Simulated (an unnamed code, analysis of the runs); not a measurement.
# Transmission past a defect: Al wire along [110], 2 atoms a period, Fe in place of one Al, part 3 of 3

What does the defect do to the conductance?

unnamed code; DFT PBE, plane waves, PAW; relaxation of a wire's period (the session's first sound run).

So far, conductance of the lead as this run defines it (G₀): step 3 (the wire at its relaxed period) 2.00.

## 5. Transmission

This step: DFT PBE, plane waves, PAW; transmission of a junction in a wire (unnamed code).

The cell is now read as a scatterer between two semi-infinite leads, named by two sites one period apart. The scattering states in its self-consistent potential are matched to the leads' states at each energy. One point across is taken, as for a wire in vacuum.

input.yaml

```yaml
crystal:
  lattice:
    - [8.82, 0.0, 0.0]
    - [0.0, 8.228, 0.0]
    - [0.0, 0.0, 22.0965614722]
  atoms:
    - { symbol: Al, position: [0.362963684, 0.500021615, -1.0e-10] }
    - { symbol: Al, position: [0.637036316, 0.500021615, 0.0555555559] }
    - { symbol: Al, position: [0.362963684, 0.500021615, 0.1111111109] }
    - { symbol: Al, position: [0.637036316, 0.500021615, 0.1666666669] }
    - { symbol: Al, position: [0.362963684, 0.500021615, 0.2222222219] }
    - { symbol: Al, position: [0.637036316, 0.500021615, 0.2777777779] }
    - { symbol: Al, position: [0.3360657879, 0.500021615, 0.3350075003] }
    - { symbol: Al, position: [0.602252813, 0.500021615, 0.3881893013] }
    - { symbol: Fe, position: [0.3650036618, 0.500021615, 0.4443619681], spin: 2.51 }
    - { symbol: Al, position: [0.6016231072, 0.500021615, 0.5009096555] }
    - { symbol: Al, position: [0.3341685292, 0.500021615, 0.5537507252] }
    - { symbol: Al, position: [0.6307771561, 0.500021615, 0.6114437616] }
    - { symbol: Al, position: [0.362963684, 0.500021615, 0.6666666669] }
    - { symbol: Al, position: [0.637036316, 0.500021615, 0.7222222219] }
    - { symbol: Al, position: [0.362963684, 0.500021615, 0.7777777779] }
    - { symbol: Al, position: [0.637036316, 0.500021615, 0.8333333329] }
    - { symbol: Al, position: [0.362963684, 0.500021615, 0.8888888889] }
    - { symbol: Al, position: [0.637036316, 0.500021615, 0.9444444444] }
magnetization:
  spin_polarized: true
kpoints:
  mp_grid: { grid: [1, 1, 4] }
scf:
  occupations: { method: fermi_dirac, width: 0.05 }
hamiltonian:
  xc: pbe
output:
  transmission:
    e_range: [-1.26, 1.26]
    de: 0.035
    kmesh: [1, 1]
    reduced_basis: true
    leads: [[16, 0]]
  dos: { projected: true, e_range: [-4, 3] }
  write_potential: true
  write_density: true
  volumetric_format: npy
  elf: true
basis:
  ecutwfc: "350 eV"
```

Started as:

```bash
$ dft run input.yaml --threads 4 --pin off --max-ram 16384MiB --backend cpu --events-out ev --progress --plain --runs-dir out
```

Numbers of over 12 decimals in the logs are rounded to 6 here.

Log:

```text
[...]
Crystal: 18 atoms, lattice volume = 1603.569 Å³
Basis set: ecut = 350 eV, 23885 PW (Γ)
Bands: 53, of which v1, the nominal top of the filled ones, is band 34 counted from 1 (33 counted from 0)
Symmetry: 2 space group operations
[...]
k-points: 3 of 4 (time reversal used)
[...]
Starting moments: Σ|m| = 2.51 μB on 1 of 18 sites
[...]
SCF iter   1: F=—  HF=-13601.162345 eV  |F-HF|=—  |Δ(HF+E_count)|=         —  Δρ=1.15e-2 (↑1.15e-2 ↓1.13e-2)  dr2=1.74e1  dr2_m=3.23e-1  M=2.872 μB ∫|m|=3.314 μB  β_m=0.30  ethr=3.10e-3  ⟨swp⟩=10.7  Hψ=1870  notcnv=0
[...]
SCF iter  12: F=-13597.846854 eV  HF=-13597.846854 eV  |F-HF|=1.39e-8  |Δ(HF+E_count)|=   1.61e-7  Δρ=1.17e-6 (↑1.17e-6 ↓1.10e-6)  dr2=1.39e-8  dr2_m=1.50e-8  M=3.059 μB ∫|m|=3.967 μB  ethr=1.27e-10  ⟨swp⟩=51.8  Hψ=1922  notcnv=0
SCF 1 converged in 12 iterations: F = -13597.846854 eV  dr2 = 1.39e-8
[...]
transmission: 52 of 312 steps passed
transmission: 78 of 312 steps passed
[...]
transmission: 312 of 312 steps passed
WARN: The output density's exchange-correlation potential varies sharply where the density is thin. Do not read a vacuum level from v_tot or v_xc, or from such a field of the output density. On a cell that repeats whose density bears no net charge and no dipole along the vacuum's axis use v_es (v_loc + v_h of the components); under efield.dipole_correction with no amplitude use v_es + v_field, which holds any externa [...]
SCF converged after 12 iterations
Magnetization: 3.0587 μB (35.0294 up, 31.9706 down)
Absolute magnetization: 3.9736 μB (∫|ρ↑−ρ↓|, with the PAW one-centre terms)
[...]
Per-site moments (μB) at R_I (Å): [(0.00384376, 1.012759), (0.014600, 1.012759), (0.00628215, 1.012759), (-0.013658, 1.012759), (-0.00276344, 1.012759), (0.026101, 1.012759), (-0.010256, 1.002292), (-0.013089, 1.003600), (2.536508, 1.002292), (-0.014170, 1.003382), (-0.010228, 1.003352), (0.025481, 1.009984), (-0.00234091, 1.012759), (-0.013614, 1.009984), (0.00595995, 1.012759), (0.014737, 1.012759), (0.00404453, 1.012759), (-0.012060, 1.012759)]
Free energy (F): -13597.846854 eV
[...]
Internal energy: -13597.783844 eV  (E = F + TS)
E sigma→0 (E₀):  -13597.815349 eV
Entropy (-TS):   -0.063010 eV (-3.501 meV/atom)
Fermi energy:    -1.864848 eV
[...]
--- Band table (eV; the first three rows and the last of 6) ---
  k-point 0 ↑: bands = [... 30 lower, -2.8003, -2.7487, -2.5932, -1.9947, -1.8922, -1.8761, -1.6772, -1.0934, ... 15 higher]
  k-point 1 ↑: bands = [... 30 lower, -2.8201, -2.6551, -2.5112, -2.2173, -2.0570, -1.6310, -1.4556, -0.9462, ... 15 higher]
  k-point 2 ↑: bands = [... 30 lower, -2.8643, -2.5158, -2.4003, -2.3986, -2.2122, -1.2967, -1.2825, -1.1757, ... 15 higher]
  k-point 2 ↓: bands = [... 30 lower, -2.2418, -2.1850, -1.8512, -1.5261, -1.1890, -1.1122, -1.0770, -1.0640, ... 15 higher]
--- Transmission ---
  basis      : 535 plane waves across, 26 finite elements along
  points     : 1, standing for a mesh of 1 x 1
[...]
crystal 0  : Al2, at the sites [16, 0], period 2.4552 Å, over 14.73 Å; its Hamiltonian steps by up to 60.6 meV: too much for a lead, lay more layers or, if its atoms are ordered, name the step of that order
[...]
filled         : 57.1 meV under the level at which it is neutral
    channels       : 2.000000e0 up, 2.000000e0 down
[...]
junction   : crystal 0 to crystal 0, 0.61 to 20.26 Å
    transmission   : 1.670155e0 up, 1.125285e0 down
    error estimate : 1.188553e-4 up, 9.781465e-5 down from the reduction of the transverse basis, at the most 8.543549e-3 at 1.225000 eV
    conductance    : 1.4962e14 S/m² at 300 K (1.4959e14 on every other energy)
    error estimate : 0.0 % from the energy spacing and 0.0 % from band edges of the leads and from resonances (wavevectors taken as independent; lower de), 0.0 % from the reduction of the transverse basis, 5.6 % from the steps of its leads' Hamiltonians or their offsets (lay more layers), 3.4 % from the distance to neutral
    resistance     : 1.4688e-3 Ω µm² beyond half of each lead's own
```

It took 76 s on 4 threads of Arm Neoverse V1, shared host; peak memory 1.6 GiB.

This step gave:

* energy at zero smearing: -13597.8153 eV
* total moment: 3.059 μB
* absolute moment: 3.974 μB
* transmission at the energy nearest the Fermi level, spin up: 1.670
* transmission at the energy nearest the Fermi level, spin down: 1.125
* channels at the energy nearest the Fermi level, spin up: 2
* channels at the energy nearest the Fermi level, spin down: 2
* step of the lead's Hamiltonian: 60.6 meV
* conductance of the junction: 1.401 G₀

The transmission by energy, zero at the Fermi level:

```csv
energy (eV),spin up,spin down
-1.190,0.341,0.653
-1.155,0.816,0.522
-1.085,0.214,0.626
-1.015,0.364,1.55
-0.910,0.676,1.35
-0.805,0.995,1.15
-0.700,1.25,0.973
-0.595,1.40,0.894
-0.490,1.49,0.895
-0.385,1.54,0.928
-0.315,1.56,0.956
-0.210,1.59,0.998
-0.105,1.63,1.05
0.000,1.67,1.13
0.105,1.72,1.27
0.210,1.76,1.46
0.280,1.79,1.51
0.315,1.81,1.43
0.385,1.84,0.901
0.490,1.87,1.49
0.595,2.17,2.18
0.700,2.55,2.32
0.805,2.81,2.53
0.910,2.99,2.67
1.015,3.14,2.79
1.085,3.23,2.86
1.155,3.29,2.93
1.190,3.29,2.88
```

Table of open channels of the lead by energy, zero at the Fermi level:

```csv
energy (eV),spin up,spin down
-1.26,2,2
-1.19,2,2
-1.12,2,2
-1.05,2,2
-0.98,2,2
-0.91,2,2
-0.84,2,2
-0.77,2,2
-0.70,2,2
-0.63,2,2
-0.59,2,2
-0.53,2,2
-0.46,2,2
-0.39,2,2
-0.32,2,2
-0.24,2,2
-0.17,2,2
-0.10,2,2
-0.04,2,2
0.00,2,2
0.04,2,2
0.10,2,2
0.17,2,2
0.24,2,2
0.32,2,2
0.39,2,2
0.46,2,2
0.53,2,4
0.59,4,4
0.63,4,4
0.70,4,4
0.77,4,4
0.84,4,4
0.91,4,4
0.98,5,5
1.05,5,5
1.12,5,5
1.19,5,5
1.26,5,5
```

Projected DOS an atom over height of the atomic layer and energy from the Fermi level.  broadened by a Gaussian of 0.15 eV, since few k-points sample the long cell.

Ten even steps from '0' (0.20 states/eV) to '9' (5.49 states/eV), each cell a mean:
```
111111000111111111
211111000111112111
111000020000011111
000000050000000000
000000040000000000
000000020000000000
000000010000000000
000000010000000000
000000020000000000
011111131111110000
111112131211111111
111100010101111111
000000000000000000
000000020000000000
000000070000000000
000000090000000000
000000060000000000
000000020000000000
000000010000000000
000000000000000000
000000000000000000
000000000000000000
```
Columns: height of the atomic layer (Å) from 1.23 to 22.1; rows upwards: energy from the Fermi level (eV) from -3.98 to 1.47.

Spin density in the ca plane at fractional y = 0.500, with atoms of Al and Fe within 0.2 Å of it.

Ten even steps from '0' (0.0 e/Å³) to '9' (3.8 e/Å³), each cell a mean:
```
00000000000000000000000000000000000000000000
00000000000000000000000000000000000000000000
00000000000000000000000000000000000000000000
00000000000000000000000000000000000000000000
00000000000000000000000000000000000000000000
00000000000000000000000000000000000000000000
00000000000000000000000000000000000000000000
00000000000000000000000000000000000000000000
00000000000000000000000000000000000000000000
00000000000000000000000000000000000000000000
00000000000000000000000000000000000000000000
00000000000000000000000000000000000000000000
00000000000000000000000000000000000000000000
00000000000000000000000230000000000000000000
00000000000000000000002893000000000000000000
00000000000000000000002893000000000000000000
00000000000000000000000220000000000000000000
00000000000000000000000000000000000000000000
00000000000000000000000000000000000000000000
00000000000000000000000000000000000000000000
00000000000000000000000000000000000000000000
00000000000000000000000000000000000000000000
00000000000000000000000000000000000000000000
00000000000000000000000000000000000000000000
```
Columns run along c (16.0 Å, from fractional 0.05 to 0.78 of the cell), rows up along a (8.8 Å). Atoms in or near the plane, at fractional coordinates: Al at (0.06, 0.64), Al at (0.11, 0.36), Al at (0.17, 0.64), Al at (0.22, 0.36), Al at (0.28, 0.64), Al at (0.34, 0.34), Al at (0.39, 0.60), Fe at (0.44, 0.37), Al at (0.50, 0.60), Al at (0.55, 0.33), Al at (0.61, 0.63), Al at (0.67, 0.36), Al at (0.72, 0.64), Al at (0.78, 0.36).

ELF in the ca plane at fractional y = 0.500, with atoms of Al and Fe within 0.2 Å of it. It is the smooth field of the valence electrons, not physical close to the nuclei.

Values, 13 rows by 16 columns, each cell a mean:
```
0.10 0.08 0.08 0.09 0.10 0.09 0.05 0.02 0.01 0.01 0.03 0.06 0.09 0.09 0.08 0.08
0.45 0.41 0.39 0.44 0.45 0.44 0.33 0.19 0.16 0.17 0.23 0.36 0.41 0.43 0.42 0.39
0.78 0.80 0.74 0.81 0.79 0.78 0.75 0.56 0.59 0.56 0.64 0.78 0.74 0.80 0.78 0.76
0.65 0.92 0.53 0.89 0.74 0.68 0.92 0.71 0.85 0.77 0.81 0.91 0.58 0.91 0.68 0.73
0.38 0.84 0.23 0.70 0.45 0.45 0.87 0.22 0.82 0.49 0.49 0.81 0.23 0.79 0.41 0.45
0.42 0.74 0.31 0.68 0.52 0.47 0.68 0.18 0.67 0.39 0.35 0.73 0.29 0.72 0.45 0.51
0.70 0.66 0.69 0.66 0.72 0.63 0.64 0.63 0.35 0.48 0.67 0.61 0.70 0.69 0.67 0.68
0.64 0.22 0.78 0.31 0.54 0.64 0.39 0.52 0.48 0.34 0.64 0.38 0.78 0.27 0.59 0.53
0.72 0.28 0.89 0.38 0.59 0.64 0.34 0.52 0.57 0.36 0.49 0.38 0.90 0.32 0.66 0.59
0.89 0.72 0.91 0.73 0.87 0.83 0.59 0.73 0.19 0.36 0.80 0.59 0.92 0.73 0.86 0.85
0.73 0.70 0.71 0.66 0.74 0.77 0.84 0.72 0.16 0.40 0.85 0.81 0.77 0.70 0.68 0.71
0.31 0.30 0.28 0.27 0.33 0.41 0.53 0.39 0.07 0.20 0.53 0.50 0.38 0.31 0.26 0.29
0.05 0.05 0.04 0.05 0.06 0.09 0.10 0.05 0.01 0.02 0.09 0.11 0.08 0.06 0.04 0.05
```
Columns run along c (16.0 Å, from fractional 0.05 to 0.78 of the cell), rows up along a (8.8 Å). Atoms in or near the plane, at fractional coordinates: Al at (0.06, 0.64), Al at (0.11, 0.36), Al at (0.17, 0.64), Al at (0.22, 0.36), Al at (0.28, 0.64), Al at (0.34, 0.34), Al at (0.39, 0.60), Fe at (0.44, 0.37), Al at (0.50, 0.60), Al at (0.55, 0.33), Al at (0.61, 0.63), Al at (0.67, 0.36), Al at (0.72, 0.64), Al at (0.78, 0.36).

Electrostatic potential energy in the ca plane at fractional y = 0.500, with atoms of Al and Fe within 0.2 Å of it. With pseudopotentials it is smooth inside the atoms' cores, unlike the true potential.

Ten even steps from '0' (-20 eV) to '9' (3 eV), each cell a mean:
```
99999999999999999999999999999999999999999999
99999999999999999999999999999999999999999999
99999999999999999999999999999999999999999999
99999999999999999999999999999999999999999999
88999888899988889999999999999999988899988889
56788755688865578998888998888898766788875568
01576310267620136875457887545787411267631026
31264023036303204641003674000465112026402303
62153055225215513511430551142154046215315512
31264022036302204512540451363145023126402203
12576311267631136631211562121266410157631136
56677665677766677753224665322577755667766567
76433577643467776666665334666666777643367764
64110266301036752125760000576312477411026630
51154045125315511212630000263121156125304513
51254045125315404631530000262254045125304513
74000166301036512422661000562143046301026620
87433678643468741014786335785100268743368864
98877899877789875567898778898645689887789987
99999999999999988889999999999888899999999999
99999999999999999999999999999999999999999999
99999999999999999999999999999999999999999999
99999999999999999999999999999999999999999999
99999999999999999999999999999999999999999999
```
Columns run along c (16.0 Å, from fractional 0.05 to 0.78 of the cell; values clipped at the 3rd and 97th percentile), rows up along a (8.8 Å). Atoms in or near the plane, at fractional coordinates: Al at (0.06, 0.64), Al at (0.11, 0.36), Al at (0.17, 0.64), Al at (0.22, 0.36), Al at (0.28, 0.64), Al at (0.34, 0.34), Al at (0.39, 0.60), Fe at (0.44, 0.37), Al at (0.50, 0.60), Al at (0.55, 0.33), Al at (0.61, 0.63), Al at (0.67, 0.36), Al at (0.72, 0.64), Al at (0.78, 0.36).

By hand: the program gives 1.4962 × 10^14 S/m² over the cell's cross-section of 72.57 Å² = 7.257 × 10^-19 m², so one cell conducts 1.086 × 10^-4 S. Divided by G0 = 2e²/h = 7.748 × 10^-5 S this is 1.40 G0, a resistance of 9.21 kΩ.

The conductance is 1.40 G₀, with 2 spin-up and 2 spin-down channels open in the lead. The lead's Hamiltonian steps by 60.6 meV, which the program calls too much for a lead. The largest term of the program's error estimate is 6 %.

## 6. Conductance and thermopower from T(E)

This step: Landauer integrals over the computed T(E), interpolated linearly between its energies (analysis of the runs above).

Conductance and thermopower are moments of T(E) over the thermal window; sliding the window along E stands for a gate that leaves T(E) rigid.

This step gave:

| Quantity | Value |
| --- | --- |
| conductance at 300 K, interpolated from T(E) | 1.402 G₀ |
| thermopower at 300 K | -3.852 μV/K |
| Lorenz number over L0 | 1.006 |
| spin polarisation of the transmission | 19.49 % |

T(E) held rigid; rough near sharp steps of T(E). Table of conductance at 300 K by shift of the leads' level:

```csv
shift of the leads' level (eV),conductance at 300 K (G₀)
-0.900,1.02
-0.850,1.05
-0.800,1.07
-0.700,1.11
-0.650,1.13
-0.600,1.15
-0.550,1.17
-0.450,1.21
-0.400,1.23
-0.350,1.25
-0.300,1.26
-0.200,1.30
-0.150,1.32
-0.100,1.34
-0.050,1.37
0.050,1.44
0.100,1.49
0.150,1.54
0.200,1.59
0.300,1.60
0.350,1.51
0.400,1.47
0.450,1.56
0.550,1.97
0.600,2.19
0.650,2.38
0.700,2.48
0.800,2.65
0.850,2.74
0.900,2.81
```

T(E) held rigid; rough near sharp steps of T(E). Thermopower at 300 K against shift of the leads' level:

```csv
shift of the leads' level (eV),thermopower at 300 K (μV/K)
-0.900,-4.94
-0.850,-3.82
-0.800,-2.97
-0.750,-2.44
-0.700,-2.33
-0.650,-2.45
-0.600,-2.57
-0.550,-2.59
-0.500,-2.52
-0.450,-2.39
-0.400,-2.25
-0.350,-2.13
-0.300,-2.05
-0.250,-2.04
-0.200,-2.11
-0.150,-2.31
-0.100,-2.66
-0.050,-3.19
0.000,-3.85
0.050,-4.55
0.100,-5.02
0.150,-4.87
0.200,-3.53
0.250,-0.254
0.300,4.83
0.350,6.81
0.400,-2.38
0.450,-13.4
0.500,-17.0
0.550,-16.5
0.600,-13.8
0.650,-9.20
0.700,-5.07
0.750,-5.11
0.800,-4.89
0.850,-4.25
0.900,-3.70
```

The two levels move by half the bias each and T(E) is held rigid. Table of current from the zero-bias T(E) by bias:

```csv
bias (V),current from the zero-bias T(E) (μA)
0.000,0
0.100,10.9
0.200,21.8
0.300,32.8
0.400,44.0
0.500,55.2
0.600,66.4
0.700,77.3
0.800,87.9
0.900,98.4
1.000,109
1.100,121
1.200,134
1.300,147
1.400,161
1.500,175
1.600,189
1.700,204
1.800,218
1.900,233
```

By hand, Mott's formula: S = −(π²k²T/3e) d ln T/dE, and π²k²T/3e = 7.33 μV/K × eV at 300 K. The computed T is 2.71 at -0.070 eV and 2.91 at +0.070 eV (both spins added), so d ln T/dE ≈ 0.521 per eV and S ≈ -3.82 μV/K, against -3.85 from the integrals.

The thermopower is -3.85 μV/K. The Lorenz ratio is 1.01, where the Wiedemann-Franz law gives 1. Moving the level by up to 0.1 eV either way gives -5.0 to -2.7 μV/K.

## 7. Summary of results

| Quantity | Value |
| --- | --- |
| conductance of the perfect wire | 2.00 G₀ |
| conductance, Fe in place of one Al | 1.40 G₀ |
| thermopower, Fe in place of one Al | -3.85 μV/K |

**Reading.** Summed over the computed window, 61 % of the lead's open channels pass the defect; the conductance at 300 K is 1.40 G₀. With Fe in place of one Al, 70 % of the conductance of that run's own lead (2.00 G₀) is left. Transport is coherent and elastic here: the atoms are frozen, so scattering by vibrations plays no part. No search over magnetic orders was made; another may lie lower. In 1 run the program finds the step of the lead's Hamiltonian too large, so longer leads may change the transmission. A cutoff under the files' recommended one was taken to save time; its effect on T(E) was not tested here.

[Logs are printed without paths, hosts, clocks, repeated set-up lines and the standing remarks that a program may print on its own settings, such as how far it seeks lower states.]

[Hosts, paths, dates, database ids (printed as entryN), source tags and the programs' standing remarks are cut or masked in the printed files.]
